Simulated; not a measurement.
# Hf2CCl2 MXene monolayer in a perpendicular field

Aim: how the Hf2CCl2 MXene monolayer screens a field along its normal, and what the field does to its bands. A positive field points along +c.

Main program and level: unnamed code; plane-wave DFT, PBE-D3(BJ), built-in PAW.

Most raw output is cut from this account.

## (1) Starting point

The cell holds 5 atoms: 2 Cl, 2 Hf and 1 C. Cell: a = 3.289 Å, b = 3.289 Å, c = 43.233 Å, α = 90.0°, β = 90.0°, γ = 120.0°. Vacuum lies along c.

## (2) Relaxing the slab

The starting cell is a guess, so the in-plane lattice and the atoms are relaxed first, with the slab cut off from its images along the normal.

Contents of input.yaml:

```yaml
crystal:
  lattice:
    - [3.289, 0.0, 0.0]
    - [-1.6445, 2.848357553, 0.0]
    - [0.0, 0.0, 43.2328385146]
  atoms:
    - { symbol: Cl, position: [0.3333333333, 0.6666666667, 0.4290719887] }
    - { symbol: Hf, position: [0.6666666667, 0.3333333333, 0.4699822677] }
    - { symbol: C, position: [0.0, 0.0, 0.5] }
    - { symbol: Hf, position: [0.3333333333, 0.6666666667, 0.5300177323] }
    - { symbol: Cl, position: [0.6666666667, 0.3333333333, 0.5709280113] }
  periodic: [true, true, false]
kpoints:
  mp_grid: { grid: [12, 12, 1] }
hamiltonian:
  xc: pbe
  dispersion: d3bj
scf:
  occupations: { method: fermi_dirac, width: 0.05 }
  convergence: { dr2_threshold: 1.0e-09 }
relax:
  f_tol: 0.004
  max_steps: 90
  cell: {}
output:
  write_potential: true
  write_density: true
  volumetric_format: npy
```

Started as:

```
$ dft run input.yaml --threads 2 --pin off --max-ram 3072MiB --backend cpu --events-out ev --progress --plain --runs-dir out
```

Wall time 69 s (2 threads of Arm Neoverse V2, shared host); peak memory 0.8 GiB; 2.3 min of CPU time.

The steps of the relaxation:

```tsv
step	energy less that of the first step (eV)	largest force component (eV/Å)	volume (Å³)
1	0.0000	2.0868	405.02
2	-0.1094	2.5380	418.37
3	-0.2889	0.4624	421.75
4	-0.3015	0.0798	426.83
5	-0.3021	0.0073	427.48
6	-0.3021	0.0002	427.38
7*	-0.3056	0.0023	427.38
```

Relaxation steps marked * repeat the geometry before them on a plane-wave basis chosen anew for their cell, so energy and pressure can jump there.

The run keeps the 12 symmetry operations that it works with, so distortions that break them were not tested.

```tsv
cell as run	before	after	change
a (Å)	3.289	3.379	+2.7 %
b (Å)	3.289	3.379	+2.7 %
```

The atoms that moved most (Å, along periodic axes as changes of fractional coordinates times the final cell, across vacuum about the mean position):

```tsv
atom	dx	dy	dz	length
Hf4	0.000	0.000	-0.128	0.128
Hf2	0.000	0.000	0.128	0.128
Cl5	0.000	0.000	-0.107	0.107
Cl1	0.000	0.000	0.107	0.107
```

Final coordinates:

```xyz
5
Lattice="3.3786 0.0000 0.0000 -1.6893 2.9259 0.0000 0.0000 0.0000 43.2328" Properties=species:S:1:pos:R:3
Cl    0.0000    1.9506   18.6574
Hf    1.6893    0.9753   20.4466
C     0.0000    0.0000   21.6164
Hf    0.0000    1.9506   22.7863
Cl    1.6893    0.9753   24.5754
```

Numbers from this step:

| Quantity | Value |
| --- | --- |
| energy at zero smearing | -33861.1765 eV |

The lattice constant a goes from 3.289 to 3.379 Å.

## (3) Single point, field 0

A sawtooth potential applies the field, turning back in the middle of the vacuum. With the dipole correction the typed value is the field outside the slab. The induced dipole is small, so the SCF threshold is tight.

The cell differs from the one that the last finished run ended in (c 43.233 → 23.918 Å).

Contents of input.yaml:

```yaml
crystal:
  lattice:
    - [3.3785808904, 0.0, 0.0]
    - [-1.6892904452, 2.9259368798, 0.0]
    - [0.0, 0.0, 23.9180085857]
  atoms:
    - { symbol: Cl, position: [0.3333333333, 0.6666666667, 0.3762855075] }
    - { symbol: Hf, position: [0.6666666667, 0.3333333333, 0.4510886467] }
    - { symbol: C, position: [0.0, 0.0, 0.5] }
    - { symbol: Hf, position: [0.3333333333, 0.6666666667, 0.5489113533] }
    - { symbol: Cl, position: [0.6666666667, 0.3333333333, 0.6237144925] }
kpoints:
  mp_grid: { grid: [18, 18, 1] }
  band_path:
    path: [[0, 0, 0], [0.5, 0, 0], [0.33333333, 0.33333333, 0], [0, 0, 0]]
    npoints: 16
hamiltonian:
  xc: pbe
  dispersion: d3bj
scf:
  occupations: { method: fermi_dirac, width: 0.02585 }
  convergence: { dr2_threshold: 1.0e-10 }
efield:
  axis: 3
  dipole_correction: true
  ramp_position: 0.97
  ramp_width: 0.06
  amplitude: 0
output:
  dos: { projected: true, e_range: [-6, 5] }
  write_potential: true
  write_density: true
  volumetric_format: npy
  elf: true
```

Run time: 29 s. Hardware: 2 threads; peak memory 0.68 GiB.

Numbers from this step:

* energy at zero smearing: -33861.1709 eV
* work function, upper face: 3.804 eV
* dipole along the normal: -1.35e-7 e·Å

Running mean over a fixed 2.5 Å (it still follows the layers) of the planar mean; the ramp of the sawtooth is left out. Table of electron's electrostatic potential energy less the Fermi level by z:

```tsv
z (Å)	electron's electrostatic potential energy less the Fermi level (eV)
3.0	3.80
3.5	3.80
4.0	3.80
4.5	3.80
5.0	3.80
5.5	3.80
6.0	3.79
6.5	3.72
7.0	3.36
7.5	1.80
8.0	-0.658
8.5	-2.65
9.0	-4.67
9.5	-7.45
10.0	-9.13
10.5	-9.30
11.0	-9.88
11.5	-10.6
12.0	-10.7
12.5	-10.5
13.0	-9.74
13.5	-9.28
14.0	-8.98
14.5	-7.02
15.0	-4.27
15.5	-2.37
16.0	-0.264
16.5	2.15
17.0	3.47
17.5	3.74
18.0	3.79
18.5	3.80
19.0	3.80
19.5	3.80
20.0	3.80
20.5	3.80
```

The density of states has structure finer than the step of the table below, so its rows give means over 0.2 eV, whole bins alone (the curve runs from -6 to 1.99 eV). Peaks (eV: height): -5.86: 14.5, -4.92: 7.80, -4.87: 7.66, -4.57: 8.54, -4.02: 10.2, -3.93: 6.36, -3.46: 8.52.

Density of states against energy, zero at the Fermi level; means over each step:

energy (eV), density of states (states/eV a cell) and a bar:
```
     -5.8        5.1 ############################
     -5.6        2.4 #############
     -5.4        3.0 ################
     -5.2        4.5 ########################
     -5.0        5.5 ##############################
     -4.8        3.1 #################
     -4.6        5.2 ############################
     -4.4        2.8 ###############
     -4.2        2.8 ###############
     -4.0        5.4 #############################
     -3.8        4.1 ######################
     -3.6        4.9 ###########################
     -3.4        5.2 ############################
     -3.2        1.4 #######
     -3.0        0.1 #
     -2.8        0.0 
     -2.6        0.0 
     -2.4        0.2 #
     -2.2        0.6 ###
     -2.0        0.7 ####
     -1.8        0.8 ####
     -1.6        0.9 #####
     -1.4        0.9 #####
     -1.2        1.1 ######
     -1.0        1.5 ########
     -0.8        1.1 ######
     -0.6        0.8 #####
     -0.4        0.6 ###
     -0.2        0.5 ###
      0.0        1.0 #####
      0.2        2.0 ###########
      0.4        1.2 ######
      0.6        1.3 #######
      0.8        1.6 #########
      1.0        1.3 #######
      1.2        1.1 ######
      1.4        1.0 ######
      1.6        1.0 ######
      1.8        1.1 ######
```

Projected DOS per atom over height of the atomic layer and energy from the Fermi level. Layers: Cl Hf C Hf Cl from below.

Values in states/eV, 22 rows by 5 columns, each cell a mean:
```
0.07 0.56 0.06 0.56 0.07
0.05 0.41 0.04 0.41 0.05
0.06 0.49 0.04 0.49 0.06
0.07 0.64 0.06 0.64 0.07
0.06 0.61 0.04 0.61 0.06
0.04 0.51 0.03 0.51 0.04
0.02 0.23 0.03 0.23 0.02
0.05 0.41 0.07 0.41 0.05
0.07 0.50 0.09 0.50 0.07
0.05 0.37 0.06 0.37 0.05
0.03 0.32 0.05 0.32 0.03
0.02 0.27 0.03 0.27 0.02
0.00 0.02 0.00 0.02 0.00
0.02 0.01 0.03 0.01 0.02
0.26 0.46 1.41 0.46 0.26
0.18 0.86 2.49 0.86 0.18
0.56 0.82 1.92 0.82 0.56
0.60 0.39 1.02 0.39 0.60
1.32 0.41 0.74 0.41 1.32
2.00 0.37 0.20 0.37 2.00
1.19 0.18 0.08 0.18 1.19
1.88 0.31 0.09 0.31 1.88
```
Columns: height of the atomic layer (Å) from 9 to 14.9 (not evenly spaced); rows upwards: energy from the Fermi level (eV) from -5.96 to 1.96.

The electronic bands at the labelled points (eV, zero at the Fermi level):

```tsv
point	band 32	band 33	band 34	band 35	band 36	band 37	band 38	band 39
Γ	-4.18	-3.05	-3.05	-0.01	-0.01	0.59	1.98	2.48
halfway	-4.11	-3.95	-3.34	-1.47	1.03	1.25	2.06	2.57
M	-4.74	-3.49	-3.21	-2.43	2.28	2.96	3.24	3.41
halfway	-4.66	-3.98	-3.45	-1.25	1.70	2.33	2.71	3.45
K	-4.46	-4.46	-3.41	0.47	0.90	0.90	2.75	3.47
halfway	-4.20	-3.92	-3.67	-0.89	-0.03	2.00	2.61	2.65
Γ	-4.18	-3.05	-3.05	-0.01	-0.01	0.59	1.98	2.48
```

ELF in the ca plane at fractional y = 0.333, with atoms of Hf and Cl within 0.2 Å of it. It is the smooth field of the valence electrons, not physical close to the nuclei.

Ten even steps from '0' (0.00) to '9' (0.89), each cell a mean:
```
00000000000000000235531255324421137999874100
00000000000000000001112789722331269889986310
00000000000000000000004899941332278648997310
00000000000000000000003899831332269768996310
00000000000000000123321577523321148999985200
00000000000000001456752122235321115788742000
00000000000000013678874112576322211232100000
00000000000000014688885223676322210110000000
00000000000000012578873111356321112565421000
```
Columns run along c (16.0 Å, from fractional 0.08 to 0.75 of the cell), rows up along a (3.4 Å). Atoms in or near the plane, at fractional coordinates: Hf at (0.45, 0.67), Cl at (0.62, 0.67).

Electrostatic potential energy in the ca plane at fractional y = 0.333, with atoms of Hf and Cl within 0.2 Å of it. With pseudopotentials it is smooth inside the atoms' cores, unlike the true potential.

Ten even steps from '0' (-38 eV) to '9' (7 eV), each cell a mean:
```
99999999999999999875335788888886579999999999
99999999999999999851001689988840027999999999
99999999999999999740000489999720005999999999
99999999999999999850000589998730016999999999
99999999999999999863113788888863258999999999
99999999999999998887667888777888889999999999
99999999999999988888888887666789999999999999
99999999999999988888889887656789999999999999
99999999999999988888778888767889999999999999
```
Columns run along c (16.0 Å, from fractional 0.14 to 0.81 of the cell; values clipped at the 3rd and 97th percentile), rows up along a (3.4 Å). Atoms in or near the plane, at fractional coordinates: Hf at (0.45, 0.67), Cl at (0.62, 0.67).

Valence density in the ca plane at fractional y = 0.333, with atoms of Hf and Cl within 0.2 Å of it. It is the smooth field of the valence electrons, not physical close to the nuclei.

Ten steps, logarithmic in the rise over the least value, from '0' (0 e/Å³) to '9' (26 e/Å³), each cell a mean:
```
00000000000000011113443111111123321000000000
00000000000000000126886211101234442100000000
00000000000000000137997311001243243100000000
00000000000000000137997311001234343100000000
00000000000000001124664211111133332000000000
00000000000000111111222111111112210000000000
00000000000000122111111222222101000000000000
00000000000000122211111222222100000000000000
00000000000000111111111122221111110000000000
```
Columns run along c (16.0 Å, from fractional 0.14 to 0.81 of the cell), rows up along a (3.4 Å). Atoms in or near the plane, at fractional coordinates: Hf at (0.45, 0.67), Cl at (0.62, 0.67).

The work function of the upper face is 3.80 eV.

## (4) Single point, field 0.1 V/Å

input.yaml, as its differences from that of step 3:

```diff
@@ -27,5 +27,4 @@
   ramp_width: 0.06
-  amplitude: 0
+  amplitude: 0.1
 output:
-  dos: { projected: true, e_range: [-6, 5] }
   write_potential: true
@@ -33,2 +32 @@
   volumetric_format: npy
-  elf: true
```

It took 37 s on 2 threads; peak memory 0.67 GiB; 73 s of CPU time.

The dipole is 0.0391 e·Å.

## (5) Atoms held, field -0.1 V/Å

input.yaml, as its differences from that of step 4:

```diff
@@ -27,3 +27,3 @@
   ramp_width: 0.06
-  amplitude: 0.1
+  amplitude: -0.1
 output:
```

Run time: 38 s. Hardware: 2 threads; peak memory 0.66 GiB; 75 s of CPU time.

The dipole is -0.0391 e·Å.

## (6) Response, atoms held

This step: plane-wave DFT, PBE-D3(BJ), built-in PAW; response to a field along the normal, atoms held.

The dipoles give the slope, and the difference of two potentials shows where the field is screened.

Numbers from this step:

| Item | Value |
| --- | --- |
| equivalent conductor thickness p/(ε₀AE) | 7.154 Å |
| distance between the outer atoms | 5.918 Å |

Dipole of the cell against applied field:

```tsv
applied field (V/Å)	dipole of the cell (e·Å)
-0.1000	-0.0391
0.0000	-1.3e-7
0.1000	0.0391
```

Local field over the applied field, running mean. From the potentials at -0.1 and 0.1 V/Å; running mean over 2.5 Å. Table of local field over applied field by z:

z (Å), local field over applied field and a bar:
```
      4.5      1.000 ##############################
      5.0      0.998 ##############################
      5.5      0.995 ##############################
      6.0      0.983 #############################
      6.5      0.949 ############################
      7.0      0.868 ##########################
      7.5      0.728 ######################
      8.0      0.557 ################
      8.5      0.391 ###########
      9.0      0.261 #######
      9.5      0.175 #####
     10.0      0.126 ###
     10.5      0.101 ##
     11.0      0.079 ##
     11.5      0.044 #
     12.0      0.024 
     12.5      0.050 #
     13.0      0.084 ##
     13.5      0.104 ##
     14.0      0.132 ###
     14.5      0.186 #####
     15.0      0.279 ########
     15.5      0.416 ############
     16.0      0.586 #################
     16.5      0.753 ######################
     17.0      0.885 ##########################
     17.5      0.958 #############################
     18.0      0.986 ##############################
     18.5      0.996 ##############################
     19.0      0.999 ##############################
     19.5      1.000 ##############################
```

Electrons, planar mean, per unit field. Induced electron density against z:

```tsv
z (Å)	induced electron density (e/Å³ per V/Å)
4.04	5.8e-7
4.48	1.7e-6
4.93	5.1e-6
5.38	1.5e-5
5.68	3.2e-5
6.13	9.3e-5
6.58	2.6e-4
7.03	7.1e-4
7.47	0.00173
7.92	0.00333
8.37	0.00332
8.82	0.00149
9.12	6.0e-4
9.57	-7.6e-4
10.02	-7.7e-4
10.46	0.00114
10.91	0.00132
11.36	1.6e-4
11.81	6.0e-6
12.11	-6.0e-6
12.56	-1.6e-4
13.01	-0.00132
13.45	-0.00114
13.90	7.7e-4
14.35	7.6e-4
14.80	-6.0e-4
15.10	-0.00149
15.55	-0.00332
16.00	-0.00333
16.44	-0.00173
16.89	-7.1e-4
17.34	-2.6e-4
17.79	-9.3e-5
18.24	-3.2e-5
18.54	-1.5e-5
18.98	-5.1e-6
19.43	-1.7e-6
19.88	-5.8e-7
```

By hand: between -0.1 and 0.1 V/Å the dipole changes by 0.07817 e·Å, a slope of 0.3908 e·Å²/V. A perfect conductor of thickness t has p = ε₀AEt, so t = 180.95 × 0.3908 / 9.886 = 7.15 Å (e/ε₀ = 180.95 V·Å, A in Å²).

The induced dipole is that of a conductor 7.15 Å thick.

## (7) What came out

```json
{"gap without field": "none", "work function, upper face": "3.80 eV", "equivalent conductor thickness, atoms held": "7.15 Å"}
```

The induced dipole equals that of a perfect conductor 7.15 Å thick, while the outer atoms lie 5.92 Å apart. There is no gap over 0.03 eV, with or without the field. The main runs have no spin polarisation; a magnetic state could lie lower and would change these results. Spin-orbit coupling is left out, which matters for the bands of elements this heavy. The MXene's terminations sit over the metal atoms of its far layer; the site over carbon or nitrogen, which some compounds prefer, was not run.

[Logs are printed without paths, hosts, clocks, repeated set-up lines and the standing remarks that a program may print on its own settings, such as how far it seeks lower states.]

[Hosts, paths, dates, database ids (printed as entryN), source tags and the programs' standing remarks are cut or masked in the printed files.]

[Maps of the electrostatic potential energy from the program leave out the sawtooth potential of an applied field or a dipole correction, so their vacuum need not be flat; planar profiles and work functions include it.]

[The density of states shown here was stored with 400 of the rows of the run's finer table, so its peaks can read low, often by over a quarter, or be missed, and its means over a window can be off by a tenth or more.]
